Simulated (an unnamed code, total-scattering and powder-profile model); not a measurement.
## Cell from a noisy scan: SrMn4

Simulated profile: kinematic lines, pseudo-Voigt shape with a Gaussian part from the instrument and a Lorentzian part 0.9λ/(D cos θ) + 4ε tan θ from the sample; no absorption or asymmetry.

Set-up: Mo Kα1+Kα2 X-rays, λ = 0.709319 Å (Kα1); 2° to 40° in steps of 0.01°; instrument width H² = U tan²θ + V tan θ + W with U = 0.0132, V = -0.00618, W = 0.00854 deg²; strongest peak 10000 counts, Poisson noise, background 0.5 % of it at low angle. The phase is pure SrMn4. A made-up structure: cell and coordinates come from a PBEsol relaxation of a made-up starting structure. Peaks picked from the smoothed scan:

```csv
2θ (°),height,FWHM (°)
8.154,12.6,0.157
11.134,2.3,0.174
14.680,14.4,0.193
16.059,100.0,0.206
16.810,76.1,0.196
20.805,55.7,0.237
22.018,14.3,0.244
22.977,11.6,0.239
26.384,34.9,0.302
28.766,24.2,0.292
29.587,14.9,0.264
31.184,7.1,0.315
33.025,4.2,0.354
33.847,7.1,0.083
34.200,12.3,0.344
37.172,2.9,0.212
37.807,1.8,0.147
38.790,1.6,0.095
39.317,6.6,0.174
```

Picked widths are read at half the prominence, so those of peaks with close neighbours or at the end of the range are artefacts. Each line has a Kα2 partner, which isn't picked apart here.

**Task.** Index the well-separated peaks and refine the cell.

On tetragonal axes (1/d² = (h² + k²)/a² + l²/c²) the peaks free of neighbours at other d are 8.154° = 002, 14.680° = 110, 16.810° = 112, 20.805° = 200, 22.977° = 105, 28.766° = 116, 29.587° = 220. Least squares on the picked positions gives a = 3.9281 Å, c = 9.9866 Å, r.m.s. 0.0055° in 2θ. The other picked peaks are weak, overlap or lie at the end of the range, and are left out of the fit. Where Kα1 and Kα2 aren't resolved the maximum lies above the Kα1 position, which biases the cell low.

The simulation used a = 3.9294 Å, c = 9.9893 Å in I4/mmm, with crystallites of 60 nm and microstrain 0.001; 31 lines above 0.2 % of the strongest lie in the range and 19 maxima were picked. The fitted edges miss the true ones by up to 0.0027 Å.

All indices obey h+k+l=2n, so the lattice is body-centred (I). The space group sets no further condition on zones or rows. Absences alone leave I4, I-4, I4/m, I422, I4mm, I-4m2, I-42m and I4/mmm; intensities must choose among them.

Measured cost: 2.2 min on 4 threads of Arm Neoverse V2, shared host (unnamed code, cell relaxation, PBEsol, spin-polarised, SrMn4, 5 atoms, k-mesh 9×9×9, cutoff 420 eV).

[Logs are printed without paths, hosts, clocks, repeated set-up lines and the standing remarks that a program may print on its own settings, such as how far it seeks lower states.]

[A formula made up here can match a known compound.]
